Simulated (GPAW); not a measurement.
# CO in line between two W chains: current against bias, fitted and tested on a withheld row

System: CO in line between two W chains, 14 W, 1 C and 1 O in the cell. Cell as run: a = 9.000, b = 9.000, c = 33.796 Å, angles 90.0, 90.0, 90.0°, 16 atoms. From the study “Settings that the conductance of CO in line between two W chains needs”.

Method: GPAW LCAO, PAW setups; Landauer transmission from Green's functions with principal layers (ASE), zero bias; GPAW LCAO, PAW setups; Landauer transmission from Green's functions with principal layers (ASE), zero bias (GPAW 26.7.0). Settings shared by all rows: DZP basis, PBE, grid spacing 0.18 Å, smearing width 0.1 eV, energies (-2, 2, 0.05) eV, broadening 0.0001 eV, 1×1×3 SCF mesh, 10 k-points along the leads, period 11.25 Å, temperature 200 K. The geometry was built from estimated bond lengths and not relaxed, so the numbers describe this model structure. The run had no spin polarisation, so a magnetic state, which chains and small molecules with open shells often have, wasn't tested. Spin-orbit coupling is left out, which matters for the heavy atoms here. The currents use the zero-bias T(E) throughout, which holds only while the bias is small against the distance to the nearest feature.

Current through one cell, from the zero-bias transmission. not self-consistent under bias; the bias window is split evenly.

The table, with one value held back:

```csv
bias (V),current (μA)
0.1,13.8
0.2,27.6
0.5,69.0
1,137.4
1.5,?
2,271.1
```

What current should the row at bias = 1.5 V hold? Fit a suitable law to the other rows.

**Law.** With a transmission fixed at zero bias and a window split evenly, the current is odd in the bias: the first term is the conductance and the next ones follow the change of the transmission across the window. In symbols, I = c1 V + c3 V³ + c5 V⁵, with current in μA.

**Fit.** Least squares on 5 rows gives c1 = 138.16, c3 = -0.79196 and c5 = 0.034887.

```csv
bias (V),computed,fit,computed − fit
0.1,13.8,13.82,-0.02
0.2,27.6,27.63,-0.03
0.5,69.0,68.98,0.02
1,137.4,137.40,0.00
2,271.1,271.10,0.00
```

In this fit the linear term is a conductance of 1.78 G₀ (G₀ = 77.48 μS).

**Prediction.** At bias = 1.5 V the law predicts 204.83 μA. The computed value is 204.8 μA, within one unit of its last digit of the prediction. The row lies between fitted rows, so this is an interpolation. The miss is of the size of the rounding of the printed values.

Run time: 3.6 min on 2 threads of Intel Xeon 6975P-C (Granite Rapids), shared host (GPAW, transmission, PBE, LCAO, W14CO, 16 atoms, k-mesh 1×1×3, basis dzp, transverse mesh 1×1).

[Logs are printed without paths, hosts, clocks, repeated set-up lines and the standing remarks that a program may print on its own settings, such as how far it seeks lower states.]

[Hosts, paths, dates, database ids (printed as entryN), source tags and the programs' standing remarks are cut or masked in the printed files.]
